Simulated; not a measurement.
# Simulated STM of 1T-MnBr2, 2 layers, AB, part 3 of 3

Wanted: filled- and empty-state images of 1T-MnBr2, 2 layers, AB.

Plane-wave DFT, r2SCAN-D4, built-in PAW (the session's first sound run).

So far. Step 2 (Relaxing the slab): The lattice constant a goes from 3.534 to 3.848 Å. Step 3 (Images and spectra): Over the biases and setpoints the corrugation runs from 0.089 to 0.94 Å.

**4. The same run with other settings**

Level of this step: plane-wave DFT, r2SCAN-D4, built-in PAW; Tersoff-Hamann images.

A run with a changed input: it repeats the earlier run that gave the images with kpoints.mp_grid.grid from [18, 18, 1] to [5, 5, 1]; its output block differs too.

Input file input.yaml:

```yaml
crystal:
  lattice:
    - [3.8478899743, 0.0, 0.0]
    - [-1.9239449871, 3.3323704687, 0.0]
    - [0.0, 0.0, 26.3645076139]
  atoms:
    - { symbol: Br, position: [0.6666666667, 0.3333333333, 0.3224031385], spin: 0.09 }
    - { symbol: Mn, position: [0.0, 0.0, 0.3798227703], spin: 4.52 }
    - { symbol: Br, position: [0.3333333333, 0.6666666667, 0.4371309956], spin: 0.09 }
    - { symbol: Br, position: [0.0, 0.0, 0.5628690044], spin: 0.09 }
    - { symbol: Mn, position: [0.3333333333, 0.6666666667, 0.6201772297], spin: 4.52 }
    - { symbol: Br, position: [0.6666666667, 0.3333333333, 0.6775968615], spin: 0.09 }
magnetization:
  spin_polarized: true
kpoints:
  mp_grid: { grid: [5, 5, 1] }
hamiltonian:
  xc: r2scan
  dispersion: d4
scf:
  occupations: { method: fermi_dirac, width: 0.05 }
  convergence: { dr2_threshold: 1.0e-09 }
  n_extra_bands: 13
efield:
  axis: 3
  dipole_correction: true
  ramp_position: 0.97
  ramp_width: 0.06
output:
  band_densities: [{ e_range: [-2.0, 0] }, { e_range: [0, 2.0] }]
  write_potential: true
  write_density: true
  volumetric_format: npy
```

On the command line:

```
$ dft run input.yaml --threads 4 --pin off --max-ram 12288MiB --backend cpu --events-out ev --progress --plain --runs-dir out
```

Numbers of over 12 decimals in the logs are rounded to 6 here.

The log of the run:

```text
[...]
Crystal: 6 atoms, lattice volume = 338.061 Å³
Basis set: ecut = 500 eV, 8455 PW (Γ), exchange–correlation on 120×120×800 points (64 copies of the dense FFT grid, shifted against one another)
Bands: 42, of which v1, the nominal top of the filled ones, is band 29 counted from 1 (28 counted from 0)
Symmetry: 6 space group operations
k-points: 5 of 25 (time reversal used)
[...]
Starting moments: Σ|m| = 9.4 μB on 6 of 6 sites
[...]
SCF iter  24: F=-18987.323322 eV  HF=-18987.323322 eV  |F-HF|=1.82e-11  |Δ(HF+E_count)|=  2.91e-10  Δρ=8.39e-8 (↑8.39e-8 ↓7.04e-8)  dr2=2.57e-11  dr2_τ=1.23e-12  dr2_m=8.68e-12  M=0.000 μB ∫|m|=9.992 μB  ethr=1.00e-12  p=0.000 e·Å  D=7.26e-7 V/Å  ΔV_dip=-0.00 eV  dr2_dipole=8.13e-13  V_vac-E_F(+/−)=5.19/5.19 eV  ⟨swp⟩=13.6  Hψ=1933  notcnv=0
SCF 1 converged in 24 iterations: F = -18987.323322 eV  dr2 = 2.57e-11
[...]
SCF converged after 24 iterations
Magnetization: 0.0000 μB (29.0000 up, 29.0000 down)
Absolute magnetization: 9.9909 μB (∫|ρ↑−ρ↓|, with the PAW one-centre terms)
[...]
Per-site moments (μB) at R_I (Å): [(0.089380, 1.108937), (4.514926, 1.108255), (0.088498, 1.108255), (-0.088498, 1.108255), (-4.514926, 1.108255), (-0.089380, 1.108937)]
Free energy (F): -18987.323322 eV
[...]
Internal energy: -18987.323322 eV  (E = F + TS)
E sigma→0 (E₀):  -18987.323322 eV
Fermi energy:    -0.012522 eV
Dipole field:    D = -0.000000 V/Å  (p = -0.000000 e·Å, saw-weighted, corrected)
Work function:   Φ+ = 5.1880 eV   Φ− = 5.1880 eV
[...]
--- Band table (eV; the first three rows and the last of 10) ---
  k-point 0 ↑: bands = [... 25 lower, -2.5433, -2.5433, -1.3230, -1.3230, 1.6973, 1.6973, 1.8596, 2.6916, ... 9 higher]
  k-point 1 ↑: bands = [... 25 lower, -2.7967, -2.7636, -1.9265, -1.4448, 1.5768, 1.9750, 2.1091, 2.4559, ... 9 higher]
  k-point 2 ↑: bands = [... 25 lower, -3.3132, -3.2549, -1.6844, -1.4711, 1.3356, 2.2064, 2.2726, 2.7614, ... 9 higher]
  k-point 4 ↓: bands = [... 25 lower, -3.3948, -3.2378, -1.8250, -1.6751, 1.7286, 2.1857, 2.1902, 2.6483, ... 9 higher]
--- Band densities, each state counted as filled ---
  window                                       electrons  max residual (eV)  cut levels
  e_range: [-2, 0]                   2.000000 + 2.000000             2.0e-6           0
  e_range: [0, 2]                    1.560000 + 1.560000             3.7e-5           0
```

The job ended after 23 s (4 threads of Arm Neoverse V2, shared host; peak memory 1.4 GiB; 88 s of CPU time).

```csv
quantity,this run,earlier run,difference
"ionisation energy, upper face (eV)",6.499,6.499,-6.5e-4
"electron affinity, upper face (eV)",3.840,3.880,-0.040
gap on the k-mesh (eV),2.659,2.619,0.040
decay constant at -2 V (Å⁻¹),1.511,1.512,-0.0010
"corrugation at -2 V, setpoint from 2.5 Å (Å)",0.6382,0.6462,-0.0080
"corrugation at -2 V, setpoint from 2.5 Å, polarised tip (Å)",0.6408,0.6479,-0.0071
decay constant at +2 V (Å⁻¹),1.148,1.104,0.043
"corrugation at +2 V, setpoint from 2.5 Å (Å)",0.7794,0.9410,-0.16
```

What moves beyond 0.01 in its unit (for the dipole 0.5 % and 5e-5 e·Å, for corrugations under 0.1 Å a tenth of their size): corrugation at +2 V, setpoint from 2.5 Å (-0.162 Å), decay constant at +2 V (+0.0432 Å⁻¹), electron affinity, upper face (-0.0402 eV) and gap on the k-mesh (+0.0396 eV).

The change shows in the results, which are not taken further.

**5. A changed input: efield.ramp_width = 0.04**

Another changed input: it repeats the earlier run that gave the images with efield.ramp_width from 0.06 to 0.04; its output block differs too.

input.yaml, as its differences from that of step 4:

```diff
@@ -15,3 +15,3 @@
 kpoints:
-  mp_grid: { grid: [5, 5, 1] }
+  mp_grid: { grid: [18, 18, 1] }
 hamiltonian:
@@ -27,3 +27,3 @@
   ramp_position: 0.97
-  ramp_width: 0.06
+  ramp_width: 0.04
 output:
```

The log of the run:

```text
[...]
Crystal: 6 atoms, lattice volume = 338.061 Å³
Basis set: ecut = 500 eV, 8455 PW (Γ), exchange–correlation on 120×120×800 points (64 copies of the dense FFT grid, shifted against one another)
Bands: 42, of which v1, the nominal top of the filled ones, is band 29 counted from 1 (28 counted from 0)
Symmetry: 6 space group operations
k-points: 37 of 324 (time reversal used)
[...]
Starting moments: Σ|m| = 9.4 μB on 6 of 6 sites
[...]
SCF iter  24: F=-18987.327179 eV  HF=-18987.327179 eV  |F-HF|=1.09e-11  |Δ(HF+E_count)|=  2.66e-10  Δρ=8.40e-8 (↑8.40e-8 ↓6.96e-8)  dr2=2.62e-11  dr2_τ=1.34e-12  dr2_m=8.28e-12  M=0.000 μB ∫|m|=9.992 μB  ethr=1.00e-12  p=0.000 e·Å  D=8.02e-7 V/Å  ΔV_dip=-0.00 eV  dr2_dipole=7.91e-13  V_vac-E_F(+/−)=5.19/5.19 eV  ⟨swp⟩=12.8  Hψ=14505  notcnv=0
SCF 1 converged in 24 iterations: F = -18987.327179 eV  dr2 = 2.62e-11
[...]
SCF converged after 24 iterations
Magnetization: 0.0000 μB (29.0000 up, 29.0000 down)
Absolute magnetization: 9.9909 μB (∫|ρ↑−ρ↓|, with the PAW one-centre terms)
[...]
Per-site moments (μB) at R_I (Å): [(0.089303, 1.108937), (4.514809, 1.108255), (0.088423, 1.108255), (-0.088423, 1.108255), (-4.514809, 1.108255), (-0.089303, 1.108937)]
Free energy (F): -18987.327179 eV
[...]
Internal energy: -18987.327179 eV  (E = F + TS)
E sigma→0 (E₀):  -18987.327179 eV
Fermi energy:    -0.017315 eV
Dipole field:    D = -0.000000 V/Å  (p = -0.000000 e·Å, saw-weighted, corrected)
Work function:   Φ+ = 5.1930 eV   Φ− = 5.1930 eV
[...]
--- Band table (eV; the first three rows and the last of 74) ---
  k-point 0 ↑: bands = [... 25 lower, -2.5444, -2.5444, -1.3236, -1.3236, 1.6973, 1.6973, 1.8597, 2.6915, ... 9 higher]
  k-point 1 ↑: bands = [... 25 lower, -2.6413, -2.5738, -1.4126, -1.3390, 1.6951, 1.7259, 1.8867, 2.6293, ... 9 higher]
  k-point 2 ↑: bands = [... 25 lower, -2.6521, -2.6400, -1.6307, -1.3780, 1.6693, 1.8035, 1.9631, 2.5262, ... 9 higher]
  k-point 36 ↓: bands = [... 25 lower, -3.2811, -3.2768, -1.8211, -1.8199, 1.9689, 2.1357, 2.1371, 2.7012, ... 9 higher]
--- Band densities, each state counted as filled ---
  window                                       electrons  max residual (eV)  cut levels
  e_range: [-2, 0]                   2.000000 + 2.000000             2.0e-6           0
  e_range: [0, 2]                    1.376543 + 1.376543             5.3e-5           0
```

Elapsed: 2 min, on 4 threads; peak memory 2.3 GiB.

This step gave:

| Property | Result |
| --- | --- |
| dipole along the normal | -2.20e-7 e·Å |

Tip height over the top atom over a1 and a2. Constant current at the density 1.351e-04 e/Å^3, sample bias -2 V.

Values in Å, 12 rows by 16 columns, each cell a mean:
```
2.18 2.21 2.26 2.32 2.37 2.42 2.45 2.46 2.46 2.44 2.40 2.35 2.30 2.24 2.20 2.17
2.26 2.26 2.27 2.28 2.30 2.32 2.33 2.33 2.33 2.31 2.29 2.28 2.27 2.26 2.26 2.26
2.36 2.33 2.29 2.25 2.22 2.21 2.20 2.21 2.23 2.26 2.30 2.34 2.37 2.39 2.39 2.38
2.44 2.39 2.32 2.24 2.17 2.14 2.15 2.20 2.27 2.35 2.41 2.46 2.50 2.51 2.51 2.49
2.50 2.43 2.33 2.24 2.16 2.16 2.22 2.31 2.41 2.49 2.55 2.59 2.62 2.62 2.60 2.56
2.53 2.44 2.33 2.24 2.20 2.24 2.34 2.44 2.53 2.60 2.65 2.68 2.69 2.68 2.65 2.60
2.52 2.42 2.32 2.26 2.27 2.36 2.46 2.56 2.64 2.69 2.73 2.74 2.74 2.72 2.67 2.61
2.48 2.37 2.29 2.28 2.35 2.45 2.55 2.63 2.70 2.74 2.76 2.76 2.75 2.71 2.65 2.57
2.40 2.31 2.27 2.32 2.41 2.51 2.60 2.67 2.72 2.75 2.76 2.75 2.72 2.67 2.59 2.50
2.30 2.25 2.26 2.34 2.44 2.54 2.62 2.67 2.71 2.73 2.72 2.70 2.66 2.59 2.51 2.41
2.21 2.20 2.26 2.35 2.45 2.53 2.60 2.64 2.66 2.67 2.65 2.61 2.55 2.47 2.38 2.28
2.15 2.18 2.26 2.34 2.43 2.49 2.54 2.57 2.58 2.57 2.54 2.49 2.42 2.34 2.26 2.18
```
Columns: a1 from 0 to 0.967; rows upwards: a2 from 0 to 0.967.

Tip height over the top atom over a1 and a2. Constant current at the density 8.174e-05 e/Å^3, sample bias -2 V, tip polarisation 0.4 along the up spin.

Ten even steps from '_' (2.13 Å) to '@' (2.77 Å), each cell a mean:
```
______....::----======++++++++++++++++====----::::....______
__........::::------==================----::::::........____
........::::::::::------------------::::::::::::............
::::::::::::::::::::::::::::::::::::::::::::::::::::::::::::
------::::::........................::::::------------------
====----::::....____________......::::----========++++++====
++====----::....____________..::::----==++++++++********++++
++++====--::..____________..::----==++++********####********
**++====--::..________....::--==++++****##################**
**++++==--::....____..::::--==++****####%%%%%%%%%%%%%%######
**++++==--::........::----==++**####%%%%%%%%@@@@%%%%%%%%####
**++====--::......::--==++++**####%%%%@@@@@@@@@@@@@@%%%%####
**++==--::::::::::--==++++**##%%%%%%@@@@@@@@@@@@@@@@%%%%####
++++==--::::::::--====++**##%%%%@@@@@@@@@@@@@@@@@@@@%%%%##**
++==--::::::::----==++**####%%%%@@@@@@@@@@@@@@@@@@%%%%##****
==----::::::::--==++****##%%%%@@@@@@@@@@@@@@@@@@%%%%####**++
----::::::::----==++**####%%%%@@@@@@@@@@@@@@@@%%%%####**++==
::::......::--==++++**####%%%%%%@@@@@@@@@@%%%%%%####**++==--
::........::--==++++**####%%%%%%%%%%%%%%%%%%####****++==--::
..____....::--==++++****####%%%%%%%%%%######****++====--::..
______....::--====++******##############****++++==----::..__
______....::----==++++******************++++====--::::..____
```
Columns: a1 from 0 to 0.967; rows upwards: a2 from 0 to 0.967.

Tip height over the top atom over a1 and a2. Constant current at the density 3.594e-05 e/Å^3, sample bias +2 V.

Values in Å, 12 rows by 16 columns, each cell a mean:
```
1.96 2.04 2.14 2.24 2.33 2.39 2.44 2.46 2.46 2.42 2.37 2.29 2.20 2.10 2.01 1.95
2.12 2.15 2.19 2.25 2.30 2.34 2.36 2.37 2.35 2.31 2.27 2.21 2.17 2.13 2.11 2.11
2.29 2.27 2.27 2.28 2.30 2.31 2.32 2.31 2.30 2.28 2.27 2.28 2.29 2.31 2.31 2.31
2.41 2.36 2.33 2.31 2.30 2.30 2.31 2.31 2.32 2.34 2.38 2.43 2.46 2.48 2.48 2.45
2.49 2.42 2.36 2.32 2.31 2.31 2.32 2.35 2.41 2.48 2.54 2.59 2.62 2.62 2.60 2.56
2.52 2.44 2.36 2.32 2.30 2.32 2.37 2.44 2.53 2.61 2.67 2.71 2.72 2.71 2.67 2.61
2.51 2.41 2.32 2.29 2.30 2.36 2.45 2.55 2.65 2.72 2.76 2.78 2.78 2.75 2.69 2.61
2.45 2.34 2.27 2.26 2.32 2.42 2.53 2.64 2.72 2.78 2.81 2.81 2.79 2.74 2.67 2.57
2.34 2.23 2.19 2.24 2.36 2.48 2.60 2.69 2.76 2.79 2.80 2.79 2.75 2.68 2.59 2.47
2.20 2.12 2.14 2.25 2.39 2.51 2.62 2.69 2.74 2.76 2.76 2.73 2.67 2.58 2.47 2.34
2.02 2.01 2.11 2.26 2.39 2.51 2.59 2.65 2.68 2.68 2.66 2.61 2.53 2.43 2.29 2.15
1.90 1.97 2.11 2.25 2.37 2.46 2.53 2.57 2.59 2.57 2.53 2.46 2.37 2.25 2.11 1.97
```
Columns: a1 from 0 to 0.967; rows upwards: a2 from 0 to 0.967.

Tip height over the top atom over a1 and a2. Constant current at the density 5.016e-05 e/Å^3, sample bias +2 V, tip polarisation 0.4 along the up spin.

Ten even steps from '_' (1.87 Å) to '@' (2.81 Å), each cell a mean:
```
____....::----====++++****************++++====----::....____
......::::----====++++++++++++++++++++======----::::........
::::::::------======++++++++++++++======------::::::::::::::
------------============================--------------------
============================================================
++========================================++++++++++++++++++
++++++++============================++++++******************
****++++++====================++++++++******############****
******++++================++++++******######%%%%%%%%########
##****++++==============++++++****####%%%%%%%%%%%%%%%%%%####
##****++++============++++****######%%%%%%@@@@@@@@%%%%%%%%##
##**++++============++++****####%%%%@@@@@@@@@@@@@@@@%%%%%%##
****++++============++****####%%%%@@@@@@@@@@@@@@@@@@%%%%%%##
**++++============++++**####%%%%@@@@@@@@@@@@@@@@@@@@%%%%####
**++====------====++****##%%%%@@@@@@@@@@@@@@@@@@@@%%%%####**
++====--------==++++**####%%%%@@@@@@@@@@@@@@@@@@@@%%%%##****
==----::::----==++****##%%%%%%@@@@@@@@@@@@@@@@%%%%%%##****++
--::::::::----==++****##%%%%%%@@@@@@@@@@@@@@%%%%####****++==
::::....::--====++****####%%%%%%@@@@@@%%%%%%%%####**++++==--
........::--====++****####%%%%%%%%%%%%%%%%####****++==----::
______..::----==++****####################****++++==--::....
______..::----==++++******##########******++++====--::..____
```
Columns: a1 from 0 to 0.967; rows upwards: a2 from 0 to 0.967.

```csv
quantity,this run,earlier run,difference
"ionisation energy, upper face (eV)",6.499,6.499,-8.5e-7
"electron affinity, upper face (eV)",3.880,3.880,-6.3e-7
gap on the k-mesh (eV),2.619,2.619,-2.2e-7
decay constant at -2 V (Å⁻¹),1.512,1.512,-9.4e-8
"corrugation at -2 V, setpoint from 2.5 Å (Å)",0.6462,0.6462,-5.3e-10
"corrugation at -2 V, setpoint from 2.5 Å, polarised tip (Å)",0.6479,0.6479,-1.6e-9
decay constant at +2 V (Å⁻¹),1.104,1.104,1.5e-7
"corrugation at +2 V, setpoint from 2.5 Å (Å)",0.9410,0.9410,-5.8e-8
```

Nothing in the table moves by 0.01 in its unit.

**6. Results**

```
ionisation energy, upper face                                       : 6.50 eV
filled states, sample bias -2 V, setpoint the mean density at 2.5 Å : corrugation 0.65 Å, highest over Br
filled states, sample bias -2 V, setpoint the mean density at 4 Å   : corrugation 0.30 Å, highest over Br
filled states, sample bias -3 V, setpoint the mean density at 2.5 Å : corrugation 0.66 Å, highest over Br
filled states, sample bias -3 V, setpoint the mean density at 4 Å   : corrugation 0.25 Å, highest over Br
empty states, sample bias +2 V, setpoint the mean density at 2.5 Å  : corrugation 0.94 Å, highest over Br
empty states, sample bias +2 V, setpoint the mean density at 4 Å    : corrugation 0.26 Å, highest over Br
empty states, sample bias +3 V, setpoint the mean density at 2.5 Å  : corrugation 0.36 Å, highest over Br
empty states, sample bias +3 V, setpoint the mean density at 4 Å    : corrugation 0.089 Å, highest over Br
```

The bright spots lie over Br in the filled states and over Br in the empty states, with corrugations from 0.089 to 0.94 Å. Between 3 and 5 Å the density falls as exp(−2κz) with κ from 0.94 to 1.51 Å⁻¹, so the current drops by a factor of 6.5 to 21 per ångström. A spin-polarised tip changes the corrugation; over all biases run the largest change is from 0.66 to 0.68 Å. Biases count from the Fermi level of the run, which lies in the gap, so windows that don't reach a band edge give no image. The Tersoff-Hamann model takes an s-wave tip and leaves out forces between tip and sample. Images nearer than 3 Å are at the edge of what it can describe. The magnetic order is the one reached from the typed start; other orders were not compared. Spin-orbit coupling is left out.

[Logs are printed without paths, hosts, clocks, repeated set-up lines and the standing remarks that a program may print on its own settings, such as how far it seeks lower states.]

[Hosts, paths, dates, database ids (printed as entryN), source tags and the programs' standing remarks are cut or masked in the printed files.]
